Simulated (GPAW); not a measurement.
# Near-edge structure at the Sn K edge of SnO2 (Pnnm)

What does one-electron theory with a core hole give for the Sn K edge of SnO2 (Pnnm)?

Program: GPAW 26.7.0. Level of theory: X-ray absorption from dipole matrix elements to empty bands, plane-wave PAW LDA. Results are calculated unless marked as measured.

## 1. The starting structure

It takes space group Pnnm (No. 58, orthorhombic). Conventional cell: a = 4.788 Å, b = 4.867 Å, c = 3.241 Å, α = 90.00°, β = 90.00°, γ = 90.00°. Nearest to Sn lie 6 O at 2.09 to 2.10 Å. Nearest to O lie 3 Sn at 2.09 to 2.10 Å. Farther neighbours and most contacts between anions are not listed.

As a file:

```cif
data_structure
_symmetry_space_group_name_H-M 'P 1'
_symmetry_Int_Tables_number 1
_cell_length_a 4.7880
_cell_length_b 4.8666
_cell_length_c 3.2409
_cell_angle_alpha 90.000
_cell_angle_beta 90.000
_cell_angle_gamma 90.000
_cell_volume 75.52
loop_
_atom_site_label
_atom_site_type_symbol
_atom_site_fract_x
_atom_site_fract_y
_atom_site_fract_z
_atom_site_occupancy
Sn1 Sn 0.00000 0.00000 0.00000 1
Sn2 Sn 0.50000 0.50000 0.50000 1
O3 O 0.70815 0.67896 0.00000 1
O4 O 0.20814 0.82104 0.50000 1
O5 O 0.79185 0.17896 0.50000 1
O6 O 0.29185 0.32104 0.00000 1
```

## 2. The field without a hole

The ground state comes first: it tells whether the system has a gap, which decides how the excited electron is treated.

Input file scf.py:

```python
import numpy as np
from ase import Atoms
from ase.parallel import parprint, paropen
from gpaw import GPAW, PW, FermiDirac, Mixer, MixerDif, setup_paths
from gpaw.test import gen
setup_paths.insert(0, '.')
gen('Sn', name='nch1s', xcname='LDA', corehole=(1, 0, 0), write_xml=True)
from gpaw.mpi import world
world.barrier()

atoms = Atoms('Sn2O4',
    cell=[[4.788004, 0, 0],
     [0, 4.866582, 0],
     [0, 0, 3.240898]],
    scaled_positions=[[0, 0, 0],
     [0.5, 0.5, 0.5],
     [0.708145, 0.678958, 0],
     [0.208145, 0.821042, 0.5],
     [0.791855, 0.178958, 0.5],
     [0.291855, 0.321042, 0]],
    pbc=True)
atoms.calc = calc = GPAW(legacy_gpaw=True, mode=PW(500), xc='LDA', setups={0: 'nch1s'},
    kpts={'size': (5, 5, 8), 'gamma': True}, occupations=FermiDirac(0.05),
    charge=0, mixer=Mixer(0.1, 5, 50), maxiter=150,
    convergence={'density': 0.0001}, txt='scf.txt')
energy = atoms.get_potential_energy() + calc.get_reference_energy()
ef = calc.get_fermi_level()
out = dict(energy=energy, fermi=ef, forces=atoms.get_forces().tolist())
parprint(f'all-electron energy {energy:.4f} eV, Fermi level {ef:.4f} eV')
ev = np.array([[calc.get_eigenvalues(k, s) for k in range(len(calc.get_ibz_k_points()))] for s in range(calc.get_number_of_spins())])
out['homo'], out['lumo'], out['counts'] = ev[ev < ef].max(), ev[ev > ef].min(), sorted(set((ev < ef).sum((0, 2)).tolist()))
out['filled'] = (ev[:, 0] < ef).sum(1).tolist()
import json
with paropen('out.json', 'w') as f:
    json.dump(out, f)
```

Launch:

```sh
$ OMP_NUM_THREADS=1 mpirun -n 4 gpaw python scf.py
```

Numbers of over 12 decimals in the logs are rounded to 6 here.

The log of the run:

```text
Input parameters:
  convergence: {density: 0.0001}
  kpts: {gamma: True,
         size: (5, 5, 8)}
  maxiter: 150
  mixer: {backend: pulay,
          beta: 0.1,
          method: separate,
          nmaxold: 5,
          weight: 50}
  mode: {ecut: 500.0,
         name: pw}
  occupations: {fixmagmom: False,
                name: fermi-dirac,
                width: 0.05}
  setups: {0: nch1s}

Initialize ...

[... PAW data sets ...]

Reference energy: -343842.805895  # eV

Spin-paired calculation

[... convergence settings ...]
Symmetries present (total): 4
  [... symmetry matrices ...]

200 k-points: 5 x 5 x 8 Monkhorst-Pack grid + [0.000000,0.000000,1/16]
65 k-points in the irreducible part of the Brillouin zone
       k-points in crystal coordinates                weights
   0:     0.00000000    0.00000000    0.00000000          1/200
   1:     0.00000000    0.00000000    0.12500000          2/200
   2:     0.00000000    0.00000000    0.25000000          2/200
   3:     0.00000000    0.00000000    0.37500000          2/200
   4:     0.00000000    0.00000000    0.50000000          1/200
   5:     0.00000000    0.20000000    0.00000000          2/200
   6:     0.00000000    0.20000000    0.12500000          4/200
   7:     0.00000000    0.20000000    0.25000000          4/200
   8:     0.00000000    0.20000000    0.37500000          4/200
   9:     0.00000000    0.20000000    0.50000000          2/200
          ...
  64:     0.40000000    0.40000000    0.50000000          2/200

Wave functions: Plane wave expansion
  Cutoff energy: 500.000 eV
  Number of coefficients (min, max): 1899, 1934
  Pulay-stress correction: 0.000000 eV/Ang^3 (de/decut=0.000000)
  Using FFTW library
  Wavefunction extrapolation:
    Improved wavefunction reuse through dual PAW basis

Occupation numbers: Fermi-Dirac:
  width: 0.0500  # eV

Eigensolver
   Davidson(niter=2)

Densities:
  Coarse grid: 25*27*18 grid
  Fine grid: 50*54*36 grid
  Total Charge: 0.000000

Density mixing:
  Method: separate
  Backend: pulay
  Linear mixing parameter: 0.1
  old densities: 5
  Width of damping distribution: 1.1
  Damping of long wavelength oscillations: 50

[... Hamiltonian set-up ...]
Number of atoms: 6
Number of atomic orbitals: 34
Number of bands in calculation: 34
Number of valence electrons: 52
Bands to converge: occupied

... initialized

Initializing position-dependent things.

Density initialized from atomic densities
Creating initial wave functions:
  34 bands from LCAO basis set

Positions:
   0 Sn     0.000000    0.000000    0.000000    ( 0.0000,  0.0000,  0.0000)
   1 Sn     2.394002    2.433291    1.620449    ( 0.0000,  0.0000,  0.0000)
   2 O      3.390601    3.304205    0.000000    ( 0.0000,  0.0000,  0.0000)
   3 O      0.996599    3.995668    1.620449    ( 0.0000,  0.0000,  0.0000)
   4 O      3.791405    0.870914    1.620449    ( 0.0000,  0.0000,  0.0000)
   5 O      1.397403    1.562377    0.000000    ( 0.0000,  0.0000,  0.0000)

Unit cell:
           periodic     x           y           z      points  spacing
  1. axis:    yes    4.788004    0.000000    0.000000    25     0.1915
  2. axis:    yes    0.000000    4.866582    0.000000    27     0.1802
  3. axis:    yes    0.000000    0.000000    3.240898    18     0.1800

  Lengths:   4.788004   4.866582   3.240898
  Angles:   90.000000  90.000000  90.000000

Effective grid spacing dv^(1/3) = 0.1839

iter:   1   -47.199079
iter:   2   -44.615132   -0.67  -0.91
iter:   3   -42.114634   -0.52  -1.02
iter:   4   -42.151869   -1.46  -1.40
iter:   5   -41.983952   -2.28  -1.74
iter:   6   -41.985614   -3.65  -2.68
iter:   7   -41.984518c  -4.36  -2.62
iter:   8   -41.983572c  -4.14  -2.85
iter:   9   -41.983559c  -5.73  -3.69
iter:  10   -41.983562c  -5.98  -3.72
iter:  11   -41.983550c  -5.93  -3.86
iter:  12   -41.983548c  -7.25  -4.11c
iter:  13   -41.983548c  -8.59c -4.63c

Converged after 13 iterations.

Dipole moment: (-0.000000, -0.000000, -0.000000) |e|*Ang

Energy contributions relative to reference atoms: (reference = -343842.805895)

Kinetic:        +36.337647
Potential:      -31.030259
External:        +0.000000
XC:             -46.741630
Entropy (-ST):   -0.000016
Local:           -0.549297
SIC:             +0.000000
--------------------------
Free energy:    -41.983556
Extrapolated:   -41.983548

Showing only first 2 kpts
 Kpt  Band  Eigenvalues  Occupancy
  0    24      4.35982    2.00000
  0    25      4.98788    1.99878
  0    26      5.67072    0.00383
  0    27     10.52691    0.00000

  1    24      4.39852    2.00000
  1    25      4.93093    1.99961
  1    26      6.64930    0.00000
  1    27     10.81626    0.00000

Fermi level: 5.35788

Gap: 0.683 eV
Transition (v -> c):
  (s=0, k=0, n=25, [0.00, 0.00, 0.00]) -> (s=0, k=0, n=26, [0.00, 0.00, 0.00])
No difference between direct/indirect transitions

Forces in eV/Ang:
  0 Sn    0.00000    0.00000    0.00000
  1 Sn    0.00000    0.00000    0.00000
  2 O    -0.20382   -0.04959    0.00000
  3 O    -0.23382    0.04522    0.00000
  4 O     0.23382   -0.04522    0.00000
  5 O     0.20382    0.04959    0.00000
Scalar-relativistic atomic LDA calculation for Sn (Tin, Z=50)
Core hole in 1s state (1s occupation: 2.0)
750 radial gridpoints.
|------------------------------------------------|
|------------------------------------------------|
[... the atom generator's iteration count ...]

Energy contributions:
-------------------------
Kinetic:    +6433.602378
XC:          -159.347132
Potential: -12443.201828
-------------------------
Total:      -6168.946582

state      eigenvalue         ekin         rmax
-----------------------------------------------
1s^2.0 : -1063.730537  1353.317949        0.019
2s^2.0 :  -160.675785   281.234255        0.106
2p^6.0 :  -144.457695   266.941499        0.085
3s^2.0 :   -30.987638    80.007389        0.308
3p^6.0 :   -25.667637    74.293258        0.301
3d^10.0:   -17.408854    67.551481        0.251
4s^2.0 :    -4.906972    21.601013        0.745
4p^6.0 :    -3.291998    18.274761        0.788
4d^10.0:    -0.952163    12.016196        0.887
5s^2.0 :    -0.396843     2.800661        2.004
5p^2.0 :    -0.142200     1.472983        2.539
-----------------------------------------------
(units: Bohr and Hartree)

Generating PAW setup
Kinetic energy of the core from tauc = 6485.771847213579
Cutoffs:
rc(s)=2.270
rc(p)=2.400
rc(d)=2.240
rc(vbar)=2.250
rc(comp)=2.260
rc(nct)=2.400

Kinetic energy of the core states: 6304.893134
Charge: 0.0
Core electrons: 36.0
Valence electrons: 14.0
Pseudo-core charge: 0.328396
Shape function alpha=1.958
Pseudo-electron charge 6.835440
state    eigenvalue         norm
--------------------------------
5s(2) :    -0.396843     1.152734
*s    :     0.603157
5p(2) :    -0.142200     1.024228
*p    :     0.857800
4d(10):    -0.952163     0.215312
*d    :     0.047837
--------------------------------

Diagonalizing with gridspacing h=0.050

state   all-electron     PAW
-------------------------------
5s:      -0.396843    -0.397377
5p:      -0.142200    -0.142842
4d:      -0.952163    -0.953074
*f:                    0.066259
-------------------------------
all-electron energy -343884.7894 eV, Fermi level 5.3579 eV
```

The job ended after 19 s (4 MPI ranks of Arm Neoverse V2, shared host; peak memory 0.22 GiB).

The mesh shows a gap of 0.68 eV, so the hole is first treated in a charged cell, without the excited electron.

## 3. Spectrum without a core hole, Sn atom 1

Without a hole the spectrum is the empty density of states of the right symmetry on the absorber, weighted by matrix elements. It needs only the small cell and serves as the baseline. The data set with a hole of occupation 0 only carries the core orbital.

The absorber has 6 O at 2.09 Å (octahedral, site symmetry 2/m).

Input file xas.py:

```python
import numpy as np
from ase import Atoms
from ase.parallel import parprint, paropen
from gpaw import GPAW, PW, FermiDirac, Mixer, MixerDif, setup_paths
from gpaw.test import gen
setup_paths.insert(0, '.')
gen('Sn', name='nch1s', xcname='LDA', corehole=(1, 0, 0), write_xml=True)
from gpaw.mpi import world
world.barrier()

atoms = Atoms('Sn2O4',
    cell=[[4.788004, 0, 0],
     [0, 4.866582, 0],
     [0, 0, 3.240898]],
    scaled_positions=[[0, 0, 0],
     [0.5, 0.5, 0.5],
     [0.708145, 0.678958, 0],
     [0.208145, 0.821042, 0.5],
     [0.791855, 0.178958, 0.5],
     [0.291855, 0.321042, 0]],
    pbc=True)
atoms.calc = calc = GPAW(legacy_gpaw=True, mode=PW(500), xc='LDA', setups={0: 'nch1s'},
    kpts={'size': (5, 5, 8), 'gamma': True}, occupations=FermiDirac(0.02),
    charge=0, mixer=Mixer(0.1, 5, 50), maxiter=150,
    convergence={'density': 0.0001}, txt='scf.txt')
energy = atoms.get_potential_energy() + calc.get_reference_energy()
ef = calc.get_fermi_level()
out = dict(energy=energy, fermi=ef, forces=atoms.get_forces().tolist())
parprint(f'all-electron energy {energy:.4f} eV, Fermi level {ef:.4f} eV')
ev = np.array([[calc.get_eigenvalues(k, s) for k in range(len(calc.get_ibz_k_points()))] for s in range(calc.get_number_of_spins())])
out['homo'], out['lumo'], out['counts'] = ev[ev < ef].max(), ev[ev > ef].min(), sorted(set((ev < ef).sum((0, 2)).tolist()))
out['filled'] = (ev[:, 0] < ef).sum(1).tolist()

from ase.units import Ha
from gpaw.xas import dipole_matrix_elements
nb = int(calc.get_number_of_electrons() / 2) + 48
top, nb = nb, nb + 8 + nb // 12
nscf = calc.fixed_density(kpts={'size': (4, 4, 6), 'gamma': True}, nbands=nb,
    convergence={'bands': top, 'eigenstates': 1e-5}, maxiter=60, txt='nscf.txt')
cell = atoms.cell.array
ops = [cell.T @ U.T @ np.linalg.inv(cell.T) for U in nscf.wfs.kd.symmetry.op_scc]
filled = [26]  # bands filled in the ground state, by spin
E = np.arange(-25, 34, 0.1)
fwhm = np.interp(E, [4, 25], [8.49, 8.49])
Y, X, zero, highest = 0, 0, 1e9, 1e9
for spin in range(nscf.get_number_of_spins()):
    wfs = nscf.wfs
    A = dipole_matrix_elements(wfs.setups[0])
    eps = np.zeros((wfs.kd.nibzkpts, nb))
    d = np.zeros((3, A.shape[1], wfs.kd.nibzkpts, nb), complex)
    for kpt in wfs.kpt_u:
        if kpt.s == spin and 0 in kpt.P_ani:
            eps[kpt.k] = kpt.eps_n * Ha
            d[:, :, kpt.k] = (kpt.weight * wfs.nspins / 2) ** 0.5 * np.inner(A, kpt.P_ani[0])
    world.sum(eps)
    world.sum(d)
    T = np.einsum('amkn,bmkn->abkn', d, d.conj()).real
    T = sum(np.einsum('ai,ijkn,bj->abkn', R, T, R) for R in ops) / len(ops)
    empty = np.ones_like(eps, bool) & (np.arange(nb) >= filled[spin])
    zero, highest = min(zero, eps[empty].min()), min(highest, eps[:, top - 1].min())
    lines = [(eps, T, empty)] if spin == 0 else lines + [(eps, T, empty)]
for eps, T, empty in lines:
    f = np.einsum('aakn->akn', T).reshape(3, -1)
    x = eps.ravel() - zero
    w = np.interp(x, E, fwhm) / 2.35482
    g = np.exp(-0.5 * ((E[:, None] - x) / w) ** 2) / (w * (2 * np.pi) ** 0.5)
    Y = Y + (f * empty.ravel()) @ g.T
    X = X + (f * ~empty.ravel()) @ g.T
out.update(E=E.round(2).tolist(), xas=Y.tolist(), xes=X.tolist(), zero=zero, valid=highest - zero, nk=len(eps), nb=nb)
for i in range(0, len(E), 10):
    parprint(f'{E[i]:7.2f}', *(f'{v:10.3e}' for v in Y[:, i]))
import json
with paropen('out.json', 'w') as f:
    json.dump(out, f)
```

Launch:

```sh
$ OMP_NUM_THREADS=1 mpirun -n 4 gpaw python xas.py
```

The log of the run:

```text
Input parameters:
  convergence: {density: 0.0001}
  kpts: {gamma: True,
         size: (5, 5, 8)}
  maxiter: 150
  mixer: {backend: pulay,
          beta: 0.1,
          method: separate,
          nmaxold: 5,
          weight: 50}
  mode: {ecut: 500.0,
         name: pw}
  occupations: {fixmagmom: False,
                name: fermi-dirac,
                width: 0.02}
  setups: {0: nch1s}

Initialize ...

[...]
*d    :     0.047837
--------------------------------

Diagonalizing with gridspacing h=0.050

state   all-electron     PAW
-------------------------------
5s:      -0.396843    -0.397377
5p:      -0.142200    -0.142842
4d:      -0.952163    -0.953074
*f:                    0.066259
-------------------------------
all-electron energy -343884.7894 eV, Fermi level 5.3314 eV
[...]
32.00  1.113e-08  1.184e-08  8.879e-09
  33.00  1.040e-08  1.142e-08  8.303e-09
[key lines of the parts left out:]
Converged after 13 iterations.
Dipole moment: (-0.000000, -0.000000, -0.000000) |e|*Ang
Free energy:    -41.983554
Fermi level: 5.33141
```

Run time: 40 s. Hardware: 4 MPI ranks; peak memory 0.3 GiB.

The Sn K spectrum, Sn atom 1, no core hole (energy from the lowest empty level; intensity scaled to a mean of 1 over the first 20 eV; polarised curves are means over the symmetry-equivalent atoms):

```csv
E (eV),isotropic,ε ∥ x,ε ∥ y,ε ∥ z
-2.00,0.04,0.04,0.04,0.03
-1.25,0.06,0.07,0.07,0.04
-0.50,0.09,0.10,0.10,0.06
0.25,0.13,0.15,0.15,0.09
1.00,0.19,0.21,0.21,0.13
1.75,0.26,0.30,0.30,0.19
2.50,0.35,0.40,0.40,0.26
3.25,0.46,0.52,0.53,0.35
4.00,0.59,0.66,0.67,0.46
4.75,0.74,0.81,0.82,0.60
5.50,0.90,0.96,0.97,0.75
6.25,1.05,1.12,1.13,0.92
7.00,1.20,1.26,1.26,1.09
7.75,1.34,1.38,1.38,1.26
8.50,1.45,1.47,1.46,1.41
9.25,1.52,1.52,1.51,1.54
10.00,1.56,1.54,1.52,1.63
10.75,1.57,1.53,1.49,1.68
11.50,1.54,1.49,1.44,1.68
12.25,1.48,1.42,1.37,1.64
13.00,1.40,1.33,1.29,1.57
13.75,1.31,1.23,1.21,1.47
14.50,1.21,1.14,1.13,1.36
15.25,1.12,1.04,1.06,1.25
16.00,1.03,0.96,1.00,1.14
16.75,0.96,0.88,0.95,1.05
17.50,0.90,0.82,0.90,0.97
18.25,0.84,0.77,0.86,0.90
19.00,0.80,0.73,0.82,0.84
19.75,0.76,0.71,0.78,0.80
20.50,0.74,0.69,0.75,0.77
21.25,0.72,0.69,0.72,0.74
22.00,0.70,0.69,0.70,0.72
22.75,0.69,0.70,0.68,0.71
23.50,0.69,0.71,0.66,0.69
24.25,0.69,0.73,0.65,0.68
25.00,0.69,0.74,0.65,0.67
25.75,0.68,0.74,0.64,0.66
26.50,0.67,0.73,0.64,0.64
27.25,0.66,0.72,0.63,0.62
28.00,0.64,0.70,0.63,0.59
28.75,0.62,0.67,0.62,0.56
29.50,0.59,0.64,0.61,0.53
30.25,0.56,0.60,0.59,0.49
31.00,0.54,0.57,0.58,0.46
31.75,0.51,0.54,0.56,0.43
```

Main maxima below 29 eV (height): 10.4 eV (1.57). A K edge sees empty p states on the absorber.

The same matrix elements for filled bands give the Sn K emission of Sn atom 1 (ground-state approximation; energy from the lowest empty level, largest value 1):

```csv
E (eV),emission
-24.00,0.03
-23.25,0.04
-22.50,0.05
-21.75,0.06
-21.00,0.08
-20.25,0.09
-19.50,0.11
-18.75,0.12
-18.00,0.13
-17.25,0.13
-16.50,0.13
-15.75,0.13
-15.00,0.13
-14.25,0.13
-13.50,0.14
-12.75,0.16
-12.00,0.19
-11.25,0.24
-10.50,0.31
-9.75,0.40
-9.00,0.50
-8.25,0.61
-7.50,0.73
-6.75,0.83
-6.00,0.92
-5.25,0.98
-4.50,1.00
-3.75,0.99
-3.00,0.94
-2.25,0.85
-1.50,0.75
-0.75,0.64
0.00,0.52
0.75,0.40
1.50,0.31
2.25,0.22
3.00,0.15
```

Emission maxima: -4.4 eV (1.00).

## 4. Supercell without a hole, the energy reference

The photon energy needs a difference of total energies, so the cell and mesh of the coming hole run are first run without a hole.

Edit scf.py of step 2 so:

```diff
@@ -10,15 +10,33 @@
 
-atoms = Atoms('Sn2O4',
-    cell=[[4.788004, 0, 0],
-     [0, 4.866582, 0],
-     [0, 0, 3.240898]],
+atoms = Atoms('Sn8O16',
+    cell=[[-4.788004, 4.866582, 0],
+     [-4.788004, -4.866582, 0],
+     [4.788004, 0, 6.481796]],
     scaled_positions=[[0, 0, 0],
-     [0.5, 0.5, 0.5],
-     [0.708145, 0.678958, 0],
-     [0.208145, 0.821042, 0.5],
-     [0.791855, 0.178958, 0.5],
-     [0.291855, 0.321042, 0]],
+     [0.5, 0.5, 0],
+     [0.25, 0.25, 0.5],
+     [0.75, 0.75, 0.5],
+     [0.125, 0.625, 0.25],
+     [0.625, 0.125, 0.25],
+     [0.375, 0.875, 0.75],
+     [0.875, 0.375, 0.75],
+     [0.9854065, 0.3064485, 0],
+     [0.4854065, 0.8064485, 0],
+     [0.2354065, 0.5564485, 0.5],
+     [0.7354065, 0.0564485, 0.5],
+     [0.4314485, 0.6104065, 0.25],
+     [0.9314485, 0.1104065, 0.25],
+     [0.6814485, 0.8604065, 0.75],
+     [0.1814485, 0.3604065, 0.75],
+     [0.8185515, 0.6395935, 0.25],
+     [0.3185515, 0.1395935, 0.25],
+     [0.0685515, 0.8895935, 0.75],
+     [0.5685515, 0.3895935, 0.75],
+     [0.0145935, 0.6935515, 0],
+     [0.5145935, 0.1935515, 0],
+     [0.2645935, 0.9435515, 0.5],
+     [0.7645935, 0.4435515, 0.5]],
     pbc=True)
 atoms.calc = calc = GPAW(legacy_gpaw=True, mode=PW(500), xc='LDA', setups={0: 'nch1s'},
-    kpts={'size': (5, 5, 8), 'gamma': True}, occupations=FermiDirac(0.05),
+    kpts={'size': (3, 3, 3), 'gamma': True}, occupations=FermiDirac(0.02),
     charge=0, mixer=Mixer(0.1, 5, 50), maxiter=150,
```

Launch:

```sh
$ OMP_NUM_THREADS=1 mpirun -n 4 gpaw python scf.py
```

The log of the run:

```text
Input parameters:
  convergence: {density: 0.0001}
  kpts: {gamma: True,
         size: (3, 3, 3)}
  maxiter: 150
  mixer: {backend: pulay,
          beta: 0.1,
          method: separate,
          nmaxold: 5,
          weight: 50}
  mode: {ecut: 500.0,
         name: pw}
  occupations: {fixmagmom: False,
                name: fermi-dirac,
                width: 0.02}
  setups: {0: nch1s}

Initialize ...

[...]
warnings.warn(
<dir> UserWarning: Using symmetrized grid: (42,42,42).

  warnings.warn('Using symmetrized grid: ({},{},{}).\n'.format(*N_c))
<dir> UserWarning: Using symmetrized grid: (42,42,42).

  warnings.warn('Using symmetrized grid: ({},{},{}).\n'.format(*N_c))
<dir> UserWarning: Using symmetrized grid: (42,42,42).

  warnings.warn('Using symmetrized grid: ({},{},{}).\n'.format(*N_c))
all-electron energy -1375539.1550 eV, Fermi level 5.3293 eV
[key lines of the parts left out:]
Converged after 13 iterations.
Dipole moment: (0.000000, 0.000000, -0.000000) |e|*Ang
Free energy:   -167.931438
Fermi level: 5.32933
```

It took 91 s on 4 MPI ranks; peak memory 0.37 GiB.

Reference energy: -1375539.155 eV with the cores included.

(Part 1 of 3 ends here.)

[Banner, clock and machine lines of the logs are left out without a mark of their own.]

[Logs are printed without paths, hosts, clocks, repeated set-up lines and the standing remarks that a program may print on its own settings, such as how far it seeks lower states.]

[Hosts, paths, dates, database ids (printed as entryN), source tags and the programs' standing remarks are cut or masked in the printed files.]

[Lists of maxima count a maximum above −3 eV only where it reaches 4 % of the highest in the window and stands out from its surroundings by 2 % of it (1.5 % where it reaches 55 %); shoulders and weaker maxima are passed over, and of the rest the first, up to two pre-edge ones and the few strongest are named.]
